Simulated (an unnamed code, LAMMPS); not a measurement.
# Liquid methanol at 298 K (180 atoms): cost and accuracy of settings, part 3 of 4

One fixed geometry of liquid methanol at 298 K (180 atoms) is solved on a ladder of settings. A setting counts as converged where the r.m.s. difference of forces stays under 1 % of the r.m.s. force.

unnamed code; Kohn-Sham DFT, PBE+D4, PAW (set soft_2), plane waves.

The cell: 30 C, 30 O and 120 H. The network of contacts between molecules at the start is that of the classical potential that made the cell. Only the Γ point is sampled, in a cell whose shortest periodic width is 13 Å.

So far. Step 9 (Support functions high): The refusal is over memory: the job needs 12.45 GiB where 8.00 GiB were allowed.

### 10. Functional HSE06+D4

HSE06 mixes in a quarter of exact exchange at short range, which counters self-interaction, at a higher cost. Besides, the parameters of the dispersion term change with the functional.

This step: Kohn-Sham DFT, HSE06+D4, PAW (set soft_2), plane waves (unnamed code).

input.yaml

```yaml
crystal:
  lattice:
    - [12.63682, 0.0, 0.0]
    - [0.0, 12.63682, 0.0]
    - [0.0, 0.0, 12.63682]
  atoms:
    [... the 180 atom lines of step 3 ...]
kpoints:
  mp_grid: { grid: [1, 1, 1] }
hamiltonian:
  xc: hse06
  dispersion: d4
scf:
  occupations: { method: fixed }
output:
  forces: true
  stress: true
  populations: true
  dos:
    method: { smearing: { sigma: 0.15 } }
    de: 0.1
    projected: { site_lists: { C: [C], H: [H], O: [O] } }
  eigenvalues: true
```

Started as:

```sh
dft run input.yaml --threads 4 --pin off --max-ram 8192MiB --backend cpu --events-out ev --progress --plain --runs-dir out
```

Numbers of over 12 decimals in the logs are rounded to 6 here.

Log:

```text
Warning: output.stress: scf.convergence.dr2_threshold = 1e-7 eV (the SCF's general default) is looser than the 1.6e-9 eV advised for a printed stress (1e-10 eV for each atom of the cell: 180, of which 16 are counted). What an SCF threshold leaves in a stress goes as its square root, and in the free energy as the threshold itself, and one threshold admits the most on a small cell: [...]
Warning: output.stress: scf.exx.energy_threshold = 1e-6 eV is looser than the 1.6e-7 eV advised for a stress under a hybrid functional (1e-8 eV for each atom of the cell: 180, of which 16 are counted). Every SCF of the exchange loop can meet its threshold on dr2 while the loop round them stops early: [...]
[...]
davidson cushion auto → on  (no smearing: the cushion is to keep the highest requested band from converging to the state above it; pin scf.eigensolver.cushion to override)
Crystal: 180 atoms, lattice volume = 2017.964 Å³
Basis set: ecut = 420 eV, 39223 PW (Γ), exchange–correlation on 180×180×180 points (8 copies of the dense FFT grid, shifted against one another)
Bands: 390, of which v1, the nominal top of the filled ones, is band 210 counted from 1 (209 counted from 0)
Symmetry: 1 space group operations
[...]
k-points: 1
[...]
SCF iter   1: F=—  HF=-26462.844959 eV  |F-HF|=—  |Δ(HF+E_count)|=         —  Δρ=4.28e-3  dr2=5.37e-1  ethr=1.77e-3  ⟨swp⟩=9.0  Hψ=2209  notcnv=0
[...]
iter 5 solved again at ethr=5.75e-8 eV; its pass at ethr=8.56e-7 eV (dr2=2.41e-4 eV) is discarded
SCF iter   5: F=-26462.704405 eV  HF=-26462.704411 eV  |F-HF|=5.54e-6  |Δ(HF+E_count)|=   2.23e-4  Δρ=1.33e-4  dr2=2.40e-4  ethr=5.75e-8  ⟨swp⟩=3.0  Hψ=1990  notcnv=0
SCF 1 stopped early in 5 iterations: F = -26462.704405 eV  dr2 = 2.40e-4
[...]
Exchange kernel: α = 0.2500, screened, ω = 0.2079 Å⁻¹, Wigner–Seitz truncation, v(0) = 994.3569 eV·Å³, q-mesh 1×1×1, nearest image of the exchange supercell L = 12.64 Å, pair-density grid 64×64×64, without the augmentation charges, whose exchange is taken in its separable form (sized by the pseudopotential files, [...]
Frozen-core exchange: fock
SCF iter   1: F=—  HF=-26461.991817 eV  |F-HF|=—  |Δ(HF+E_count)|=         —  Δρ=4.99e-3  dr2=3.44e-1  ethr=5.72e-7  ⟨swp⟩=11.0  Hψ=2466  notcnv=0
[...]
SCF iter   6: F=—  HF=-26461.964358 eV  |F-HF|=—  |Δ(HF+E_count)|=   1.32e-3  Δρ=1.40e-4  dr2=3.20e-4  ethr=1.21e-8  ⟨swp⟩=6.0  Hψ=1581  notcnv=0
SCF iter   7: F=-26461.964255 eV  HF=-26461.964259 eV  |F-HF|=3.69e-6  |Δ(HF+E_count)|=   9.94e-5  Δρ=2.62e-5  dr2=1.47e-5  ethr=1.21e-8  ⟨swp⟩=4.0  Hψ=1353  notcnv=0
SCF 2 stopped early in 7 iterations: F = -26461.964255 eV  dr2 = 1.47e-5
  Residual-converged pass: ⟨swp⟩=3.0  Hψ=847  notcnv=0  max |occ|·‖R‖ = 5.1e-6 eV (tolerance 6.7e-6 eV)  dr2=1.47e-5  dr2_onsite=3.29e-7  max |Δocc| = 0.0e0
[...]
hybrid outer 1: dexx = +1.062e-1 eV, tail = 1.20e-4 eV
[...]
Frozen-core exchange: fock
SCF iter   1: F=—  HF=-26461.963203 eV  |F-HF|=—  |Δ(HF+E_count)|=         —  Δρ=2.99e-5  dr2=1.26e-5  ethr=1.43e-7  ⟨swp⟩=8.0  Hψ=1109  notcnv=0
[...]
SCF iter   5: F=-26461.963201 eV  HF=-26461.963201 eV  |F-HF|=2.55e-10  |Δ(HF+E_count)|=   3.91e-9  Δρ=2.24e-7  dr2=1.34e-9  ethr=5.26e-12 (applied; sched 3.07e-12)  ⟨swp⟩=3.0  Hψ=920  notcnv=0
SCF 3 converged in 5 iterations: F = -26461.963201 eV  dr2 = 1.34e-9
[...]
hybrid outer 2: dexx = +1.501e-6 eV, tail = 1.95e-8 eV, Δε = 1.31e-3 eV (about 1.79e-5 eV left of the loop's levels), ΔF = 3.65e-3 eV/Å (tail 2.41e-4)
hybrid SCF converged: 2 outer / 12 inner (+5 warm-up), last move |dexx| = 1.50e-6 eV, tail = 1.95e-8 eV
Stability not checked: this state was not tested for a lower state beside it, because the functional holds exact exchange (a hybrid, or Hartree-Fock), whose exchange loop this test does not read (fock_operator; see scf.lower_state_search)
Free energy (F): -26461.963201 eV
Frozen-core exchange: fock
[...]
Internal energy: -26461.963201 eV  (E = F + TS)
E sigma→0 (E₀):  -26461.963201 eV
Fermi energy:    -2.893352 eV
[...]
Σ components = -26461.963201   (vs F -26461.963201, Δ=0.00e0)
--- Forces (eV/Å), atoms counted from 1 ---
  atom   1  C      0.06730712    -0.17249352    -1.43915092
  atom   2  O     -1.31908363     2.71222952    -0.30472554
  atom   3  H     -0.13801322    -0.00015000     0.59911008
  atom   4  H     -0.12470911    -1.43694120    -0.20492755
[...]
atom 180  H      0.52558554    -0.33248077    -0.70511191
  max |Σ_I F_I| component: 1.69e-4 eV/Å
--- Stress (GPa, compression-positive) ---
        0.112874       0.002297       0.644085
        0.002298       0.835708       0.056095
        0.644086       0.056095      -0.132365
  P = ⅓ Tr σ = 0.2721 GPa (2.721 kbar)
--- Band table (eV) ---
[...]
--- Löwdin populations: 180 sites ---
  site symbol       q [e]
     0      C      4.1985
     1      O      6.5298
     2      H      0.8301
[...]
179      H      0.5846
  spilling = 0.014950 (of n_electrons = 420.000000)
```

Run time: 9.7 min. Hardware: 4 threads of Arm Neoverse V2, shared host; peak memory 5.9 GiB.

The program notes that the exchange threshold is loose for the stress and the SCF threshold is loose for the stress.

Forces differ from the reference by 254 meV/Å r.m.s., 31 % of their size; the pressure by -1.8 GPa and the gap by +1.7 eV. It took 9.7 min and 17 cycles; the reference's time can't be set against it, since the two runs asked for unlike analyses.

Read from the output:

| Quantity | Value |
| --- | --- |
| free energy | -26461.9632 eV |
| free energy per atom | -147.0109 eV/atom |
| SCF cycles | 17 |
| pressure | 0.2721 GPa |
| r.m.s. force component | 0.8353 eV/Å |
| longest force | 5.191 eV/Å |
| Fermi energy | -2.893 eV |
| gap (highest filled to lowest empty level) | 5.639 eV |
| spilling of the projection | 0.01495 |

Length of the force by element:

```csv
element,coordination,atoms,mean length of the force (eV/Å),spread,least,most
C,all,30,1.99,1.01,0.258,5.19
H,all,120,1.03,0.502,0.19,3.00
O,all,30,1.41,0.614,0.146,3.03
```

Löwdin charges by element (they lack the spilled electrons, 0.035 e an atom on average):

```
element  coordination  atoms  mean charge (e)  spread   least    most
      C           all     30           -0.204   0.016  -0.238  -0.178
      H           all    120            0.240   0.094   0.143   0.424
      O           all     30           -0.545   0.017  -0.587  -0.515
```

States in the cell by windows of 1 eV, zero at the Fermi level; the larger projections on atomic orbitals stand beside the total:

| from (eV) | to (eV) | total | O p | C p | H s | C s |
| --- | --- | --- | --- | --- | --- | --- |
| -18 | -14 | 0.0 | 0.0 | 0.0 | 0.0 | 0.0 |
| -14 | -13 | 0.1 | 0.0 | 0.0 | 0.0 | 0.1 |
| -13 | -12 | 32.9 | 5.2 | 0.9 | 11.0 | 13.3 |
| -12 | -11 | 26.9 | 4.2 | 0.8 | 9.0 | 10.8 |
| -11 | -9 | 0.0 | 0.0 | 0.0 | 0.0 | 0.0 |
| -9 | -8 | 14.6 | 7.2 | 3.2 | 3.1 | 0.2 |
| -8 | -7 | 28.8 | 13.5 | 7.5 | 6.0 | 0.4 |
| -7 | -6 | 25.1 | 9.7 | 9.0 | 5.5 | 0.2 |
| -6 | -5 | 73.8 | 22.1 | 33.3 | 16.4 | 0.2 |
| -5 | -4 | 35.9 | 12.5 | 15.0 | 7.3 | 0.1 |
| -4 | -3 | 22.6 | 8.3 | 6.9 | 6.1 | 0.0 |
| -3 | -2 | 31.6 | 14.7 | 7.2 | 7.7 | 0.0 |
| -2 | -1 | 36.2 | 25.2 | 4.0 | 6.0 | 0.0 |
| -1 | 0 | 29.1 | 21.8 | 2.5 | 4.3 | 0.0 |
| 0 | 1 | 2.3 | 1.8 | 0.2 | 0.3 | 0.0 |
| 1 | 5 | 0.0 | 0.0 | 0.0 | 0.0 | 0.0 |

With fixed occupations the program's Fermi level is the highest filled level; weight inside the gap is the broadening of levels at its edges.

Between -24 and -18 eV lie 60 more states.

The levels nearest the highest filled one (over half full), pooled over k-points and spins:

```csv
level less the highest filled one (eV),occupation
-0.609,2
-0.537,2
-0.510,2
-0.397,2
-0.0597,2
0,2
5.64,0
6.10,0
6.17,0
6.32,0
6.35,0
6.49,0
```

### 11. Other settings

Changed here: basis.precision = "f64", scf.eigensolver.kind = "davidson", scf.mixing.preconditioner = "resta" and scf.n_extra_bands = 8.

This step: Kohn-Sham DFT, PBE+D4, PAW (set soft_2), plane waves (unnamed code).

Edit input.yaml of step 10 so:

```diff
@@ -10,3 +10,3 @@
 hamiltonian:
-  xc: hse06
+  xc: pbe
   dispersion: d4
@@ -14,2 +14,5 @@
   occupations: { method: fixed }
+  n_extra_bands: 8
+  mixing: { preconditioner: resta }
+  eigensolver: { kind: davidson }
 output:
@@ -23 +26,3 @@
   eigenvalues: true
+basis:
+  precision: f64
```

Log:

```text
[...]
Crystal: 180 atoms, lattice volume = 2017.964 Å³
Basis set: ecut = 420 eV, 39223 PW (Γ), exchange–correlation on 180×180×180 points (8 copies of the dense FFT grid, shifted against one another)
Bands: 218, of which v1, the nominal top of the filled ones, is band 210 counted from 1 (209 counted from 0)
Symmetry: 1 space group operations
[...]
k-points: 1
[...]
SCF iter   1: F=—  HF=-26463.495863 eV  |F-HF|=—  |Δ(HF+E_count)|=         —  Δρ=4.40e-3  dr2=5.58e-1  ethr=1.77e-3  ⟨swp⟩=9.0  Hψ=1124  notcnv=0
[...]
SCF iter  10: F=—  HF=-26463.368838 eV  |F-HF|=—  |Δ(HF+E_count)|=   2.11e-7  Δρ=2.43e-6  dr2=1.41e-7  ethr=2.16e-10  ⟨swp⟩=5.0  Hψ=639  notcnv=0
SCF iter  11: F=-26463.368838 eV  HF=-26463.368838 eV  |F-HF|=8.16e-9  |Δ(HF+E_count)|=   2.93e-8  Δρ=7.36e-7  dr2=1.85e-8  ethr=3.35e-11  ⟨swp⟩=4.0  Hψ=582  notcnv=0
SCF 1 converged in 11 iterations: F = -26463.368838 eV  dr2 = 1.85e-8
[...]
SCF converged after 11 iterations
Free energy (F): -26463.368838 eV
[...]
Internal energy: -26463.368838 eV  (E = F + TS)
E sigma→0 (E₀):  -26463.368838 eV
Fermi energy:    -1.585512 eV
[...]
Σ components = -26463.368838   (vs F -26463.368838, Δ=0.00e0)
--- Forces (eV/Å), atoms counted from 1 ---
  atom   1  C      0.01275108    -0.35119727    -1.58940245
  atom   2  O     -0.91160033     2.66610751     0.27940403
  atom   3  H      0.03874624    -0.02018563     0.35813702
  atom   4  H     -0.07315925    -1.62234331    -0.04070371
[...]
atom 180  H      0.72694271     0.18358645    -0.88474996
  max |Σ_I F_I| component: 1.48e-4 eV/Å
--- Stress (GPa, compression-positive) ---
        2.004970      -0.020010       0.551393
       -0.020010       2.614322       0.094233
        0.551393       0.094233       1.675534
  P = ⅓ Tr σ = 2.0983 GPa (20.983 kbar)
--- Band table (eV) ---
[...]
--- Löwdin populations: 180 sites ---
  site symbol       q [e]
     0      C      4.2158
     1      O      6.5081
     2      H      0.8310
[...]
179      H      0.5938
  spilling = 0.014585 (of n_electrons = 420.000000)
```

Wall time 48 s (4 threads); peak memory 1.8 GiB.

Forces differ from the reference by 0.011 meV/Å r.m.s., 0.0014 % of their size, well within a tolerance of 1 %.

Runs without a result: support functions high (refused); support functions high (refused).

### 12. Cost against change

Each row is set against the plane-wave reference (Kohn-Sham DFT, PBE+D4, PAW (set soft_2), plane waves; r.m.s. force component 0.824 eV/Å). Energies are set beside the reference only for runs with its functional, potentials and electron count. The program adds a Pulay correction for the finite basis to its stress, so pressure follows the cutoff otherwise than in a code without one. Times are for 4 threads of Arm Neoverse V2, shared host. The reference's time includes grids, which some other runs skip.

```
                                                                                                                      run  Δ force, r.m.s. (meV/Å)  share of r.m.s. force (%)  Δ energy (meV/atom)  Δ pressure (GPa)  Δ gap (eV)  cycles     time  host memory (GiB)
                                                                                                                reference                        -                          -                    -                 -           -      10     44 s                2.5
                                                                                                            accuracy high                     0.01                     0.0012                    0                 0           0      11     46 s                2.6
                                                                                rPW86 exchange with PBE correlation+rVV10                      110                       13.4                    -             0.185      -0.216      10     53 s                2.9
                                                                                                            cutoff 300 eV                     83.1                       10.1                  120             0.429     -0.0201      10     26 s                1.6
                                                                                                         spin polarised §                    0.014                     0.0017                    0                 0           0      12     43 s                2.9
                                                                                                      functional HSE06+D4                      254                       30.8                    -             -1.83        1.68      17  9.7 min                5.9
basis.precision = "f64", scf.eigensolver.kind = "davidson", scf.mixing.preconditioner = "resta" and scf.n_extra_bands = 8                    0.011                     0.0014                    0                 0           0      11     48 s                1.8
```

§ No starting moments were typed, so this run doesn't test for magnetism.

### 13. The reference in detail

The comparisons rest on this run, so its electronic structure is set out here.

Length of the force by element:

```csv
element,coordination,atoms,mean length of the force (eV/Å),spread,least,most
C,all,30,1.89,0.96,0.461,5.05
H,all,120,1.01,0.553,0.0806,3.21
O,all,30,1.43,0.611,0.525,2.88
```

Löwdin charges by element (they lack the spilled electrons, 0.034 e an atom on average):

| element | coordination | atoms | mean charge (e) | spread | least | most |
| --- | --- | --- | --- | --- | --- | --- |
| C | all | 30 | -0.221 | 0.016 | -0.255 | -0.195 |
| H | all | 120 | 0.237 | 0.0901 | 0.142 | 0.418 |
| O | all | 30 | -0.524 | 0.0176 | -0.568 | -0.490 |

Density of states as counts of states in windows of 1 eV (from the Fermi level), total and the larger projections:

| from (eV) | to (eV) | total | O p | C p | H s |
| --- | --- | --- | --- | --- | --- |
| -10 | -9 | 0.0 | 0.0 | 0.0 | 0.0 |
| -9 | -8 | 9.5 | 4.5 | 2.1 | 2.1 |
| -8 | -7 | 30.4 | 13.8 | 8.1 | 6.5 |
| -7 | -6 | 25.4 | 10.1 | 8.6 | 5.5 |
| -6 | -5 | 77.8 | 21.1 | 36.4 | 18.1 |
| -5 | -4 | 35.5 | 11.2 | 15.6 | 7.6 |
| -4 | -3 | 25.3 | 9.7 | 7.2 | 6.7 |
| -3 | -2 | 30.1 | 15.0 | 6.1 | 6.9 |
| -2 | -1 | 36.8 | 27.0 | 3.2 | 5.5 |
| -1 | 0 | 27.1 | 21.1 | 1.9 | 3.6 |
| 0 | 1 | 2.3 | 1.9 | 0.1 | 0.3 |
| 1 | 3 | 0.0 | 0.0 | 0.0 | 0.0 |
| 3 | 4 | 0.9 | 0.0 | 0.1 | 0.4 |
| 4 | 5 | 13.8 | 0.3 | 1.8 | 5.4 |

The curve was stored every 0.100 eV, coarse against its broadening of 0.08 eV, so these counts are rough.

With fixed occupations the program's Fermi level is the highest filled level; weight inside the gap is the broadening of levels at its edges.

Between -22 and -10 eV lie 120 more states.

The levels nearest the highest filled one (over half full), pooled over k-points and spins:

| level less the highest filled one (eV) | occupation |
| --- | --- |
| -0.657 | 2 |
| -0.574 | 2 |
| -0.540 | 2 |
| -0.410 | 2 |
| -0.0686 | 2 |
| 0 | 2 |
| 3.96 | 0 |
| 4.41 | 0 |
| 4.48 | 0 |
| 4.61 | 0 |
| 4.69 | 0 |
| 4.77 | 0 |

Electrostatic potential energy in the ac plane at fractional y = 0.066, with atoms of O and H and C within 0.2 Å of it. With pseudopotentials it is smooth inside the atoms' cores, unlike the true potential.

Values in eV, 13 rows by 16 columns, each cell a mean:
```
  4   4   3   3   3   4   4   5   5   4   4   2  -5   3   4   4
  4   4   3   3   4   5   5   4   0   3   4   1 -15   2   4   4
  4   4   3   4   5   5   5   4  -6   3   4   4   4   4   4   4
  4   4   3   3  -3 -21  -2   4   4   4   4   4   4   4   4   4
  4   4   1 -20 -25 -18 -15   2   3   2   3   3   3   2   4   4
  4   4   3 -11 -13   2   3   4   1 -19   1   3   1 -21   0   3
  3   4   5   3   2   3   4   4   3   0   3   4   2 -13  -8  -1
  4   4  -6  -1   3   4   4   4   4   4   4   5  -8 -37  -8   3
  4   2 -30 -27  -6   4   5   4   4   4   4   4   3  -9 -14   3
  0   3   3   2  -2 -19   3   5   4   4   4   4   4   3   0  -6
 -6   3   4   4   0 -24 -12   3   4   4   4   4   4  -6 -22 -37
-18   2   3   3  -2 -27 -25   0   4   4   4   4   4  -1  -3  -7
  3   3   3   3  -2  -6   2   4   5   5   4   4   4   4   4   3
```
Columns run along a (12.6 Å; values clipped at the 3rd and 97th percentile), rows up along c (12.6 Å). Atoms in or near the plane, at fractional coordinates: O at (0.83, 0.41), H at (0.83, 0.57), H at (0.88, 0.36), O at (0.16, 0.35), H at (0.23, 0.33), C at (0.37, 0.13), H at (0.31, 0.07), C at (0.24, 0.62), H at (0.39, 0.66), C at (0.95, 0.18), H at (0.87, 0.16), H at (0.01, 0.12), H at (0.59, 0.56), H at (0.77, 0.90).

(Continued in part 4 of 4.)

[Logs are printed without paths, hosts, clocks, repeated set-up lines and the standing remarks that a program may print on its own settings, such as how far it seeks lower states.]

[Hosts, paths, dates, database ids (printed as entryN), source tags and the programs' standing remarks are cut or masked in the printed files.]
